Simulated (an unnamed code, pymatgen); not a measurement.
**Diffraction from MgV2N with Ba in place of Mg**

```cif
data_sample
_cell_length_a 2.90824
_cell_length_b 2.90824
_cell_length_c 13.75721
_cell_angle_alpha 90.0000
_cell_angle_beta 90.0000
_cell_angle_gamma 120.0000
_space_group_name_H-M_alt 'P6_3/mmc'
_space_group_IT_number 194
loop_
_space_group_symop_operation_xyz
  'x,y,z'
  '-x,-y,-z'
  'x-y,x,z+1/2'
  '-x+y,-x,-z+1/2'
  '-y,x-y,z'
  'y,-x+y,-z'
  '-x,-y,z+1/2'
  'x,y,-z+1/2'
  '-x+y,-x,z'
  'x-y,x,-z'
  'y,-x+y,z+1/2'
  '-y,x-y,-z+1/2'
  '-y,-x,-z+1/2'
  'y,x,z+1/2'
  '-x,-x+y,-z'
  'x,x-y,z'
  '-x+y,y,-z+1/2'
  'x-y,-y,z+1/2'
  'y,x,-z'
  '-y,-x,z'
  'x,x-y,-z+1/2'
  '-x,-x+y,z+1/2'
  'x-y,-y,-z'
  '-x+y,y,z'
loop_
_atom_site_label
_atom_site_type_symbol
_atom_site_fract_x
_atom_site_fract_y
_atom_site_fract_z
_atom_site_occupancy
  V1 V 0.666667 0.333333 0.57566 1
  Mg1 Mg 0.333333 0.666667 0.750000 1
  N1 N 0.000000 0.000000 0.500000 1
```

The structure is made up (other elements in a known structure type) and was relaxed with DFT (PBEsol) in that symmetry; it need not be stable.

Simulated with pymatgen: kinematic powder X-ray diffraction, neutral independent atoms without anomalous dispersion, Lorentz-polarisation factor of an unpolarised beam without monochromator; no thermal factor.

Radiation: Cu Kα (mean) X-rays, λ = 1.54184 Å; lines of intensity 1 or more. Sites are counted in the order of the table. The series: Ba in place of Mg, at the fixed cell. At x = 0.4 the mixed sites hold 0.6 Mg, 0.4 Ba (multiplicity 2), and the other members scale with x.

The cell is held, so positions stay and only intensities move (strongest line of each pattern = 100).

| 2θ (°) | hkl | x = 0 | 0.1 | 0.2 | 0.4 |
| --- | --- | --- | --- | --- | --- |
| 12.87 | 002 | 64.8 | 34.8 | 16.5 | 1.2 |
| 25.91 | 004 | <1 | 1.4 | 3.0 | 6.8 |
| 35.65 | 100 | 15.7 | 16.4 | 16.9 | 17.8 |
| 36.26 | 101 | 3.7 | <1 | <1 | 2.5 |
| 38.05 | 102 | <1 | <1 | <1 | 1.9 |
| 39.29 | 006 | 19.0 | 19.4 | 19.8 | 20.4 |
| 40.88 | 103 | 100.0 | 100.0 | 100.0 | 100.0 |
| 44.59 | 104 | 1.6 | <1 | <1 | <1 |
| 49.03 | 105 | 6.6 | 3.1 | 1.2 | <1 |
| 53.27 | 008 | 1.0 | <1 | <1 | <1 |
| 54.09 | 106 | 18.4 | 18.1 | 17.8 | 17.4 |
| 59.68 | 107 | <1 | <1 | 1.3 | 3.0 |
| 64.03 | 110 | 18.8 | 18.7 | 18.6 | 18.6 |
| 65.62 | 112 | 3.2 | 1.4 | <1 | <1 |
| 65.75 | 108 | 2.5 | 1.5 | <1 | <1 |
| 70.28 | 114 | <1 | <1 | <1 | 2.2 |
| 72.31 | 109 | 13.8 | 14.2 | 14.6 | 15.1 |
| 75.49 | 200 | 1.6 | 1.7 | 1.8 | 1.9 |
| 77.77 | 116 | 13.5 | 14.1 | 14.5 | 15.3 |
| 78.82 | 203 | 12.2 | 12.4 | 12.6 | 13.0 |
| 79.36 | 1 0 10 | <1 | <1 | <1 | 1.2 |
| 84.51 | 0 0 12 | 2.0 | 2.1 | 2.2 | 2.3 |
| 84.64 | 205 | 1.1 | <1 | <1 | <1 |
| 86.98 | 1 0 11 | 2.2 | 1.2 | <1 | <1 |
| 87.94 | 118 | 1.4 | <1 | <1 | <1 |
| 88.60 | 206 | 3.9 | 3.9 | 3.9 | 3.9 |
| 95.27 | 1 0 12 | 1.3 | 1.5 | 1.6 | 1.8 |
| 100.96 | 1 1 10 | <1 | <1 | <1 | 1.3 |
| 104.41 | 1 0 13 | <1 | <1 | 1.2 | 1.9 |
| 104.97 | 209 | 6.0 | 6.3 | 6.5 | 6.9 |
| 108.16 | 210 | 1.6 | 1.7 | 1.8 | 2.0 |

Among lines that reach an intensity of 2 and stay in both lists, at x = 0.4 209 rises most in proportion (6.0 to 6.9) and 002 falls most (64.8 to 1.2). Each list is scaled to its own strongest line, so a change of that line moves all others; ratios of lines are what counts.

The contrast between Mg and Ba is 44 electrons for X-rays and 0.30 fm for neutrons (5.375 and 5.07 fm).

The same ends with neutrons of λ = 1.909 Å (no thermal factor), 2θ from 0° to 90°, the lines of either list (24 at most); a dash means under 1:

| 2θ (°) | hkl | x = 0 | 0.4 |
| --- | --- | --- | --- |
| 15.95 | 002 | 10.8 | 11.7 |
| 32.23 | 004 | 50.1 | 49.7 |
| 44.54 | 100 | 18.5 | 19.1 |
| 45.32 | 101 | 17.8 | 17.2 |
| 47.60 | 102 | 100.0 | 100.0 |
| 49.20 | 006 | 2.3 | 2.5 |
| 51.24 | 103 | 9.4 | 9.0 |
| 56.03 | 104 | 21.8 | 22.4 |
| 61.83 | 105 | 11.4 | 11.1 |
| 67.43 | 008 | 15.2 | 15.1 |
| 68.52 | 106 | 51.6 | 51.5 |
| 76.06 | 107 | 7.6 | 7.3 |
| 82.05 | 110 | 29.7 | 29.5 |
| 84.28 | 112 | 3.7 | 4.0 |
| 84.46 | 108 | 12.0 | 12.4 |

Measured cost of this study's runs, whether or not they are used above (MgV2N), all on 4 threads of Arm Neoverse V2, shared host:

| program | run | level | atoms | k-mesh | cutoff | runs | wall time |
| --- | --- | --- | --- | --- | --- | --- | --- |
| pymatgen | X-ray powder pattern | – | – | – | – | 2 | 1.1 s each |
| pymatgen | neutron powder pattern | – | – | – | – | 2 | 1.1 s each |
| unnamed code | cell relaxation | PBEsol, spin-polarised | 8 | 10×10×2 | 420 eV | 1 | 39 s |

[Logs are printed without paths, hosts, clocks, repeated set-up lines and the standing remarks that a program may print on its own settings, such as how far it seeks lower states.]

[A formula made up here can match a known compound.]
